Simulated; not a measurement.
# U and J of Fe in NaFeCl3 in a distorted perovskite structure from cRPA

Wanted: U, U′ and J for a model of NaFeCl3 in a distorted perovskite structure, with the screening inside the target bands removed.

Calculated with an electronic-structure code; PBE, without spin polarisation; plane waves, no spin–orbit coupling.

## Step 1: The structure

It takes space group Cmmm (No. 65, orthorhombic). The conventional cell has a = 6.931 Å, b = 7.064 Å, c = 5.004 Å, α = 90.00°, β = 90.00°, γ = 90.00°. Na has 12 Cl at 3.47 to 3.53 Å nearest. Fe has 6 Cl at 2.47 to 2.50 Å nearest. Nearest to Cl lie 2 Fe at 2.47 Å and 4 Na at 3.52 Å. Cl has 2 Fe at 2.50 Å and 4 Na at 3.47 to 3.53 Å nearest. perovskite prototype, lattice guessed from radii. Farther neighbours and most contacts between anions are not listed.

This cell was built for the study (perovskite prototype, lattice guessed from radii), not taken from an experiment; the compound need not form in this structure.

The cell was relaxed beforehand under PBE with U = 2.93 eV on Fe d, ortho-atomic projectors, from parallel moments.

## Step 2: Finding isolated groups of bands

Constrained RPA removes the screening that the model will treat itself, so the target bands must be set apart from the rest. This run gives the bands on the mesh of the screening.

Input file input.yaml:

```yaml
crystal:
  lattice:
    - [4.948005081, 0.0, -0.046952705]
    - [0.0, 5.003942899, 0.0]
    - [-0.046952705, 0.0, 4.948005081]
  atoms:
    - { symbol: Na, position: [0.5, 0.5, 0.5] }
    - { symbol: Fe, position: [0.0, 0.0, 0.0] }
    - { symbol: Cl, position: [0.5, 0.0, 0.0] }
    - { symbol: Cl, position: [0.0, 0.5, 0.0] }
    - { symbol: Cl, position: [0.0, 0.0, 0.5] }
kpoints:
  mp_grid: { grid: [3, 3, 3] }
hamiltonian:
  xc: pbe
scf:
  occupations: { method: fermi_dirac, width: 0.1 }
  n_extra_bands: 16
output:
  eigenvalues: true
  hubbard:
    sites: [{ species: Fe, l: d }, { species: Cl, l: p }]
    band_weights: true
  write_density: true
  write_potential: true
  elf: true
  volumetric_format: npy
magnetization:
  spin_polarized: false
```

The run is started by

```console
$ dft run input.yaml --threads 4 --pin off --max-ram 8192MiB --backend cpu --events-out ev --progress --plain --runs-dir out
```

Numbers of over 12 decimals in the logs are rounded to 6 here.

Output:

```text
scf.n_extra_bands = 16 over 23 filled bands (N_el = 46.0): the run solves 39 bands
Engine: dft, aarch64-unknown-linux-gnu
Pseudopotentials: kind: paw
Pseudopotential: Na, paw, valence charge 9, recommended cutoff 420 eV (normal), Na.paw
Pseudopotential: Fe, paw, valence charge 16, recommended cutoff 420 eV (normal), Fe.paw
Pseudopotential: Cl, paw, valence charge 7, recommended cutoff 420 eV (normal), Cl.paw
Functional definition: PBE
  parameter kappa = 0.804
  parameter beta = 0.066725
  exchange = pbe_x(kappa = kappa, mu = beta*pi^2/3)
  correlation = pbe_c(beta = beta)
Crystal: 5 atoms, lattice volume = 122.499 Å³
Basis set: ecut = 420 eV, 2409 PW (Γ)
Bands: 39, of which v1, the nominal top of the filled ones, is band 23 counted from 1 (22 counted from 0)
Symmetry: 8 space group operations
Space group: Cmmm (ITA 65), of the structure as read, at distance tolerance 5.0e-5 Å
k-points: 8 of 27
Non-local potential: Na, projectors of the file, l = 0: 3, l = 1: 2, l = 2: 1
Non-local potential: Fe, projectors of the file, l = 0: 3, l = 1: 2, l = 2: 3, l = 3: 1
Non-local potential: Cl, projectors of the file, l = 0: 2, l = 1: 2, l = 2: 2
PAW form: soft (Blöchl's): semilocal exchange-correlation on the pseudo side does not see the compensation charge
PAW one-centre angular grid: Na, 110 points (default); XC on 64 Gauss nodes
PAW one-centre angular grid: Fe, 590 points (default); XC on 64 Gauss nodes
PAW one-centre angular grid: Cl, 110 points (default); XC on 64 Gauss nodes
Initial density: superposition of atomic densities (neutral atoms: chi_scale 0, normalization atom), corrected by the library's trained network
Initial wavefunctions: pseudopotential atomic-orbital guess
Functional: x = pbe(κ = 0.804, μ = 0.219515), c = pbe(β = 0.066725)
SCF iter   1: F=—  HF=-9209.020024 eV  |F-HF|=—  |Δ(HF+E_count)|=         —  Δρ=1.12e-2  dr2=2.26e-2  ethr=1.77e-3  ⟨swp⟩=5.0  Hψ=1275  notcnv=0  defer=47
preconditioner: auto → LDOS  [insulator: Δε(μ)=0.290 eV  Ē_g=12.736 eV  σ=0.100 eV  W_gap=0.53  n_scr=26 (ndim 8)  ℏωp=18.4 eV  f_vac=0.158  D(μ)=11.27/eV (n_scr^D=146)  ε∞_Penn≈3.1  β→1.0]
SCF iter   2: F=—  HF=-9209.022742 eV  |F-HF|=—  |Δ(HF+E_count)|=   2.72e-3  Δρ=3.28e-3  dr2=3.81e-3  ethr=4.91e-5  ⟨swp⟩=1.9  Hψ=429  notcnv=0  defer=56
SCF iter   3: F=—  HF=-9209.029072 eV  |F-HF|=—  |Δ(HF+E_count)|=   6.33e-3  Δρ=1.04e-2  dr2=3.55e-2  ethr=8.29e-6  ⟨swp⟩=2.0  Hψ=443  notcnv=0  defer=56  recentre
SCF iter   4: F=—  HF=-9209.022131 eV  |F-HF|=—  |Δ(HF+E_count)|=   6.94e-3  Δρ=5.55e-4  dr2=3.35e-4  ethr=8.29e-6  ⟨swp⟩=2.0  Hψ=440  notcnv=0  defer=56
SCF iter   5: F=—  HF=-9209.022123 eV  |F-HF|=—  |Δ(HF+E_count)|=   7.84e-6  Δρ=4.53e-4  dr2=2.45e-4  ethr=7.28e-7  ⟨swp⟩=1.0  Hψ=253  notcnv=0  defer=56
SCF iter   6: F=—  HF=-9209.022113 eV  |F-HF|=—  |Δ(HF+E_count)|=   9.91e-6  Δρ=3.70e-4  dr2=1.68e-4  ethr=5.33e-7  ⟨swp⟩=1.0  Hψ=253  notcnv=0  defer=56
SCF iter   7: F=—  HF=-9209.022091 eV  |F-HF|=—  |Δ(HF+E_count)|=   2.17e-5  Δρ=1.16e-4  dr2=1.79e-5  ethr=3.66e-7  ⟨swp⟩=1.6  Hψ=260  notcnv=0  defer=56
SCF iter   8: F=—  HF=-9209.022086 eV  |F-HF|=—  |Δ(HF+E_count)|=   5.11e-6  Δρ=2.34e-5  dr2=6.44e-7  ethr=3.90e-8  ⟨swp⟩=2.0  Hψ=277  notcnv=0  defer=56
SCF iter   9: F=-9209.022087 eV  HF=-9209.022087 eV  |F-HF|=3.54e-8  |Δ(HF+E_count)|=   4.64e-7  Δρ=4.70e-6  dr2=2.20e-8  ethr=2.17e-10  ⟨swp⟩=8.4  Hψ=1484  notcnv=0
SCF 1 converged in 9 iterations: F = -9209.022087 eV  dr2 = 2.20e-8
[...]
SCF converged after 9 iterations
Free energy (F): -9209.022087 eV
Harris-Foulkes:  -9209.022087 eV  (|F-HF|=3.54e-8)
Internal energy: -9208.674107 eV  (E = F + TS)
E sigma→0 (E₀):  -9208.848097 eV
Entropy (-TS):   -0.347980 eV (-69.596 meV/atom)
Fermi energy:    3.863863 eV
--- Per-component energies (eV) ---
  E_band       = -713.730096
  E_kinetic    = 945.551609
  E_local      = -5832.159206  (includes V_loc(G=0)·N_el)
  E_nonlocal   = 427.254300
  E_hartree    = 2320.537092
  E_xc         = -473.201269
  E_vxc        = -561.194339  (∫ρ·V_xc dr)
  E_paw        = -3610.163999  (= ΣΔE_a)
  E_vpaw       = -334.262264  (= ΣTr[D̂ρ^β])
  E_aug_tail   = 0.001056  (compensation charges beyond the density's cutoff)
  E_ewald      = -2986.493690
  E_smearing   = -0.347980  (= −TS)
  E_closure    = -0.000000  (closes the sum)
  Σ components = -9209.022087   (vs F -9209.022087, Δ=0.00e0)
--- Band table (eV; the first three rows and the last of 8) ---
  k-point 0: bands = [... 19 lower, 1.6826, 3.2222, 3.2366, 3.2431, 3.5453, 3.5501, 6.3613, 6.7751, ... 12 higher]
  k-point 1: bands = [... 19 lower, 1.5556, 3.2471, 3.5501, 3.6750, 3.6886, 4.1070, 7.5338, 8.4349, ... 12 higher]
  k-point 2: bands = [... 19 lower, 1.6305, 3.2287, 3.5463, 3.6558, 3.6592, 4.1084, 7.5092, 8.3623, ... 12 higher]
  k-point 7: bands = [... 19 lower, 1.9263, 3.7727, 3.8117, 3.8144, 4.9355, 4.9925, 7.8570, 9.3750, ... 12 higher]
--- Occupation matrices: 4 shells (Löwdin-built; ε = 2.00e-2, provisional) ---
  Fe1 d_3D: site group D2h (mmm)
  Fe1 d_3D -      Tr n = 3.3792  λ = 0.487 0.488 0.800 0.802 0.803  [2× z2 0.50 (Eg 1.00) Ag(0.50) | 3× yz 0.33 (T2g 1.00) Ag(0.33)]
  Cl2 p_3P: site group C2h (2/m)
  Cl2 p_3P -      Tr n = 2.7633  λ = 0.825 0.968 0.969  [x 1.00 Bu(1.00) | 2× y 0.50 Au(0.50)]
  Cl3 p_3P: site group D2h (mmm)
  Cl3 p_3P -      Tr n = 2.7679  λ = 0.828 0.969 0.971  [y 1.00 B3u(1.00) | 2× z 0.50 B2u(0.50)]
  Cl4 p_3P: site group C2h (2/m)
  Cl4 p_3P -      Tr n = 2.7633  λ = 0.825 0.968 0.969  [z 1.00 Bu(1.00) | 2× y 0.50 Au(0.50)]
  Tr n, λ and their labels are of the run-group-symmetrised matrices; stabiliser: 16 of 16 elements of G0×{1,Θ} (closed), max defect 2.3e-15 at τ = 4.2e-3
```

The job ended after 0.97 s (4 threads of Arm Neoverse V2, shared host; peak memory 0.4 GiB; 2.3 s of CPU time).

The column dr2 measures how far the density is from self-consistency, as an energy; F and HF (Harris–Foulkes) agree once it is small.

Groups of bands that stay apart from their neighbours at every point of the mesh, lie near the Fermi energy and have the count of the wanted orbitals are tried as targets.

Valence density in the ac plane of the conventional cell at fractional y = 0.000, with atoms of Na and Fe and Cl within 0.2 Å of it. It is the smooth field of the valence electrons, not physical close to the nuclei.

Ten steps, logarithmic in the rise over the least value, from '_' (0 e/Å³) to '@' (27 e/Å³), each cell a mean:
```
@@##--..________________________..++%%
++--..__________________________..::==
....______________________________....
::....____________________________..::
----::__________::==--..________..::--
--==--..______..++%%##--________::----
..==--..______::**@@%%==________::==--
==--::..______..==**++::________..--==
--::..____________....__________..::--
....______________________________....
::::..____________________________..::
##++::__________________________..==**
@@##--..________________________..++@@
```
Columns run along a (6.9 Å), rows up along c (5.0 Å), edges of the conventional cell, whose origin can differ from the input's. Atoms in or near the plane, at fractional coordinates: Na at (0.50, 0.50), Fe at (0.00, 0.00), Cl at (0.00, 0.50).

ELF in the ac plane of the conventional cell at fractional y = 0.000, with atoms of Na and Fe and Cl within 0.2 Å of it. It is the smooth field of the valence electrons, not physical close to the nuclei.

Ten even steps from '0' (0.00) to '9' (0.88), each cell a mean:
```
8521000000000000147
3211000000000000123
1110000000000000111
7641000001000001356
9985200145520014799
6998400365651026997
4898500463561037996
8997300266640015898
8863100023310002578
4321000000000000134
1110000000000000111
5421000000000000135
9621000000000001148
```
Columns run along a (6.9 Å), rows up along c (5.0 Å), edges of the conventional cell, whose origin can differ from the input's. Atoms in or near the plane, at fractional coordinates: Na at (0.50, 0.50), Fe at (0.00, 0.00), Cl at (0.00, 0.50).

## Step 3: Target: d shell, bands v3 to c2 (loose bound)

The whole shell is the model, so no transition inside it screens. The screening is solved for all empty bands at once, to a loose bound.

input.yaml, the sections that differ from step 2:

```yaml
output:
  eigenvalues: true
  crpa:
    kmesh: [3, 3, 3]
    target_bands: [v3, c2]
    projections: [{ species: Fe, l: d }]
    accuracy: low
# crystal, kpoints, hamiltonian, scf, magnetization: as in step 2
```

Output:

```text
[...]
Crystal: 5 atoms, lattice volume = 122.499 Å³
Basis set: ecut = 420 eV, 2409 PW (Γ)
Bands: 39, of which v1, the nominal top of the filled ones, is band 23 counted from 1 (22 counted from 0)
Symmetry: 8 space group operations
[...]
k-points: 8 of 27
[...]
SCF iter   1: F=—  HF=-9209.020022 eV  |F-HF|=—  |Δ(HF+E_count)|=         —  Δρ=1.12e-2  dr2=2.26e-2  ethr=1.77e-3  ⟨swp⟩=5.0  Hψ=1275  notcnv=0  defer=47
[...]
SCF iter   9: F=-9209.022087 eV  HF=-9209.022087 eV  |F-HF|=3.51e-8  |Δ(HF+E_count)|=   4.62e-7  Δρ=4.69e-6  dr2=2.21e-8  ethr=2.17e-10  ⟨swp⟩=8.4  Hψ=1484  notcnv=0
SCF 1 converged in 9 iterations: F = -9209.022087 eV  dr2 = 2.21e-8
[...]
NSCF: frozen V_eff on 8 k-points
[...]
cRPA screening: q 1/27
cRPA screening: q 2/27
cRPA screening: q 6/27 (q-point 4)
cRPA screening: q 8/27 (q-point 5)
cRPA screening: q 16/27 (q-point 11)
cRPA screening: q 18/27 (q-point 12)
cRPA screening: q 20/27 (q-point 14)
cRPA screening: q 24/27 (q-point 15)
SCF converged after 9 iterations
Free energy (F): -9209.022087 eV
[...]
Internal energy: -9208.674107 eV  (E = F + TS)
E sigma→0 (E₀):  -9208.848097 eV
Entropy (-TS):   -0.347980 eV (-69.596 meV/atom)
Fermi energy:    3.863864 eV
[...]
--- Band table (eV; the first three rows and the last of 8) ---
  k-point 0: bands = [... 19 lower, 1.6826, 3.2222, 3.2366, 3.2431, 3.5453, 3.5501, 6.3613, 6.7751, ... 12 higher]
  k-point 1: bands = [... 19 lower, 1.5556, 3.2471, 3.5501, 3.6750, 3.6886, 4.1070, 7.5338, 8.4349, ... 12 higher]
  k-point 2: bands = [... 19 lower, 1.6305, 3.2287, 3.5463, 3.6558, 3.6592, 4.1084, 7.5092, 8.3623, ... 12 higher]
  k-point 7: bands = [... 19 lower, 1.9263, 3.7727, 3.8117, 3.8144, 4.9355, 4.9925, 7.8570, 9.3750, ... 12 higher]
--- cRPA (band scheme, projected local orbitals): target bands 21..25 (1-based), 5 Wannier function(s), 3×3×3 mesh, 50 bands' worth read of 55 solved, ecut_chi 136.0 eV, v(q+G=0) probe_charge, pair densities all_electron ---
  χ-basis size per q: N_G = 434..457
  window electrons = 6.0000, filled by tetrahedron_uncorrected; constrained ε̄⁻¹(q = 0, 0) head = 0.299761; min gauge Gram eig = 0.6862
  Kanamori averages over each shell's own Wannier functions (sites counted from 0, functions from 1):
    Site 1, 3D, 5 of 5 d orbitals (Wannier functions 1, 2, 3, 4, 5; wannier90's mr 1, 2, 3, 4, 5):
      screened: U = 4.7972 eV, U' = 3.7566 eV, J = 0.5171 eV
      screened d-shell averages: U_bar = F0 = 3.9647 eV, J_bar = 0.7253 eV
      screened, to within: U = 7.1e-2 eV, U' = 7.1e-2 eV, J = 8.0e-3 eV
      screened d-shell averages, to within: U_bar = 5.9e-2 eV, J_bar = 1.2e-2 eV
      bare: V = 19.5823 eV, V' = 18.2362 eV, J = 0.6524 eV
      bare d-shell averages: V_bar = F0 = 18.5054 eV, J_bar = 0.9216 eV
  Hermiticity witness max|P − P†| over intra, direct and exchange elements: 1.07e-14 eV (screened), 1.02e-22 eV (bare)
  Reality witness max|Im| over intra, direct and exchange elements: 1.85e-19 eV (screened), 2.46e-19 eV (bare)
```

Wall time 41 s (4 threads); peak memory 0.62 GiB; 2.6 min of CPU time.

On average 86 % of these bands' weight lies on the d shell and 12 % on ligand p.

crpa.toml:

```text
format = "dft-crpa/5"
scheme = "band"
gauge = "projected_orbitals"
pair_densities = "all_electron"
channels = "unpolarised"
target_bands = [21, 25] # 1-based inclusive; [v3, c2]
n_wann = 5
kmesh = [3, 3, 3]
coulomb_singularity = "probe_charge" # how the value at q + G = 0 is made
n_bands = 50 # of the sum over states
n_bands_solved = 55 # n_bands and the guard bands above it
multiplets_cut = [] # where n_bands ends inside a multiplet, whose members the sum reads at an even weight
ecut_chi_ev = 136.0 # of the sum over states
n_g_chi_min = 434 # of the sum over states
n_g_chi_max = 457 # of the sum over states
occupation_method = "tetrahedron_uncorrected" # the fill of the pass's bands
window_electrons = 6.000000000000001
eps_inv_head = 0.2997612890712618 # over all bands where the run has bounds, under no bound itself
head_ev = 0.821915906080761 # what the value at q + G = 0 adds to the screened u_ev, u_prime_ev and u_bar_ev
gauge_min_gram_eig = 0.686234662092721
accuracy = "low"
bounded_pairs = "on_site"
relative_bound_asked = 0.05 # of a bounded pair's interaction with itself less a negative term about q + G = 0
relative_bound = 0.023960675127859477 # the widest that a transfer ended at; inf where a lower bound tells none
atom_cut_share = 0.01481784531245616 # the most of relative_bound that the cut of the atoms' weakest response takes off q + G = 0
n_iterations_per_q = [2, 2, 2, 2, 2, 2, 2, 2, 2, 2, 2, 2, 2, 2, 2, 2, 2, 2, 2, 2, 2, 2, 2, 2, 2, 2, 2] # Sternheimer iterations of each transfer, or of the one that it is turned from
solved_q = [0, 1, 3, 4, 10, 11, 13, 14] # counted from 0 in that order: the transfers that were solved themselves
n_responses = 125 # of points of the mesh and spins, over the transfers in solved_q
omitted_band_gap_ev = 15.845559231118113 # the levels above the bands read over the highest of their spin channel that holds electrons, at the least
largest_band_residual_ev = 4.024073283421102e-6
dielectric_floor = 0.9422374223826145 # under the dielectric matrices' eigenvalues off q + G = 0

[[shells]]
site = 1 # counted from 0, as a deck's `site` is
l = "d"
label = "3D" # of the pseudo-atomic shell
wannier_functions = [1, 2, 3, 4, 5] # counted from 1, as the tensor files' indices are
mr = [1, 2, 3, 4, 5] # each function's real harmonic by wannier90's number, 1 to 2l+1, in the order of wannier_functions

[shells.screened]
u_ev = 4.797159830699615
u_prime_ev = 3.756614641165912
j_ev = 0.5171475581244754
u_bar_ev = 3.9647236790726526
j_bar_ev = 0.7252565960312161

[shells.screened_half_width]
u_ev = 0.07088412264563466
u_prime_ev = 0.07084050440415604
j_ev = 0.007998630184586778
u_bar_ev = 0.05827118906702071
j_bar_ev = 0.011151863579240265

[shells.bare]
v_ev = 19.582300395498358
v_prime_ev = 18.236216308607258
j_ev = 0.6523657034614853
v_bar_ev = 18.50543312598548
j_bar_ev = 0.9215825208397053
```

```tsv
shell	U (eV)	U′ (eV)	J (eV)	bare U (eV)	bare J (eV)
Fe2 d	4.80	3.76	0.52	19.58	0.65
```

## Step 4: Target: d shell, bands v3 to c2 (sum over bands, screening cutoff 68 eV, 20 empty bands)

The whole shell is the model, so no transition inside it screens. The screening is summed over a limited number of empty bands, which is cheaper and leaves a tail out.

input.yaml: that of step 3 with these lines changed.

```diff
@@ -24,3 +24,5 @@
     projections: [{ species: Fe, l: d }]
-    accuracy: low
+    accuracy: sum_over_states
+    n_empty_bands: 20
+    ecut_chi: 68
 magnetization:
```

Output:

```text
[...]
Crystal: 5 atoms, lattice volume = 122.499 Å³
Basis set: ecut = 420 eV, 2409 PW (Γ)
Bands: 39, of which v1, the nominal top of the filled ones, is band 23 counted from 1 (22 counted from 0)
Symmetry: 8 space group operations
[...]
k-points: 8 of 27
[...]
χ-basis size per q: N_G = 152..163
[...]
U and J over all bands: no bound (output.crpa.accuracy: sum_over_states); those below are of the sums over the bands read on the sphere of ecut_chi, with what the atoms add
[...]
screened: U = 5.3614 eV, U' = 4.2100 eV, J = 0.5638 eV
      screened d-shell averages: U_bar = F0 = 4.4403 eV, J_bar = 0.7941 eV
      bare: V = 19.5823 eV, V' = 18.2362 eV, J = 0.6524 eV
      bare d-shell averages: V_bar = F0 = 18.5054 eV, J_bar = 0.9216 eV
[...]
[key lines of the parts left out:]
SCF converged after 9 iterations
Free energy (F): -9209.022087 eV
Fermi energy:    3.863864 eV
```

Run time: 4.2 s. Hardware: 4 threads; peak memory 0.5 GiB; 14 s of CPU time.

On average 86 % of these bands' weight lies on the d shell and 12 % on ligand p.

crpa.toml:

```text
format = "dft-crpa/5"
scheme = "band"
gauge = "projected_orbitals"
pair_densities = "all_electron"
channels = "unpolarised"
target_bands = [21, 25] # 1-based inclusive; [v3, c2]
n_wann = 5
kmesh = [3, 3, 3]
coulomb_singularity = "probe_charge" # how the value at q + G = 0 is made
n_bands = 43 # of the sum over states
n_bands_solved = 48 # n_bands and the guard bands above it
multiplets_cut = [] # where n_bands ends inside a multiplet, whose members the sum reads at an even weight
ecut_chi_ev = 68.0 # of the sum over states
n_g_chi_min = 152 # of the sum over states
n_g_chi_max = 163 # of the sum over states
occupation_method = "tetrahedron_uncorrected" # the fill of the pass's bands
window_electrons = 5.9999999999999964
eps_inv_head = 0.30751758337726726 # over all bands where the run has bounds, under no bound itself
head_ev = 0.8431776342757038 # what the value at q + G = 0 adds to the screened u_ev, u_prime_ev and u_bar_ev
gauge_min_gram_eig = 0.6862346621492947
accuracy = "sum_over_states" # no bound

[[shells]]
site = 1 # counted from 0, as a deck's `site` is
l = "d"
label = "3D" # of the pseudo-atomic shell
wannier_functions = [1, 2, 3, 4, 5] # counted from 1, as the tensor files' indices are
mr = [1, 2, 3, 4, 5] # each function's real harmonic by wannier90's number, 1 to 2l+1, in the order of wannier_functions

[shells.screened]
u_ev = 5.361399452665948
u_prime_ev = 4.209980213763302
j_ev = 0.56383248122166
u_bar_ev = 4.440264061543831
j_bar_ev = 0.7941163290021891

[shells.bare]
v_ev = 19.582300397608662
v_prime_ev = 18.236216310944734
j_ev = 0.6523657036502379
v_bar_ev = 18.50543312827752
j_bar_ev = 0.9215825209830237
```

```tsv
shell	U (eV)	U′ (eV)	J (eV)	bare U (eV)	bare J (eV)
Fe2 d	5.36	4.21	0.56	19.58	0.65
```

## Step 5: Target: d shell, bands v3 to c2 (loose bound, smooth pair densities)

The whole shell is the model, so no transition inside it screens. The screening is solved for all empty bands at once, to a loose bound. Pair densities without the part inside the atoms miss short-range charge.

input.yaml: that of step 4 with these lines changed.

```diff
@@ -24,5 +24,4 @@
     projections: [{ species: Fe, l: d }]
-    accuracy: sum_over_states
-    n_empty_bands: 20
-    ecut_chi: 68
+    accuracy: low
+    pair_densities: pseudo
 magnetization:
```

Output:

```text
[...]
Crystal: 5 atoms, lattice volume = 122.499 Å³
Basis set: ecut = 420 eV, 2409 PW (Γ)
Bands: 39, of which v1, the nominal top of the filled ones, is band 23 counted from 1 (22 counted from 0)
Symmetry: 8 space group operations
[...]
k-points: 8 of 27
[...]
screened, to within: U = 1.8e-1 eV, U' = 1.8e-1 eV, J = 2.7e-3 eV
      screened d-shell averages, to within: U_bar = 1.7e-1 eV, J_bar = 3.6e-3 eV
      screened, sum over states alone: U = 5.4749 eV, U' = 4.1966 eV, J = 0.6272 eV
      screened d-shell averages, sum over states alone: U_bar = F0 = 4.4522 eV, J_bar = 0.8829 eV
      bare: V = 19.5823 eV, V' = 18.2362 eV, J = 0.6524 eV
      bare d-shell averages: V_bar = F0 = 18.5054 eV, J_bar = 0.9216 eV
[...]
[key lines of the parts left out:]
SCF converged after 9 iterations
Free energy (F): -9209.022087 eV
Fermi energy:    3.863864 eV
```

Elapsed: 39 s, on 4 threads; peak memory 0.59 GiB.

On average 86 % of these bands' weight lies on the d shell and 12 % on ligand p.

```tsv
shell	U (eV)	U′ (eV)	J (eV)	bare U (eV)	bare J (eV)
Fe2 d	4.88	3.77	0.55	19.58	0.65
```

(Continued in part 2 of 2.)

[Logs and program files are shortened in this print: banners, set-up blocks, solver, clock and traceback lines can be left out without a mark of their own.]

[Logs are printed without paths, hosts, clocks, repeated set-up lines and the standing remarks that a program may print on its own settings, such as how far it seeks lower states.]

[Hosts, paths, dates, database ids (printed as entryN), source tags and the programs' standing remarks are cut or masked in the printed files.]

[Where a cell is said to come from a database of computed structures, the database is the Materials Project.]
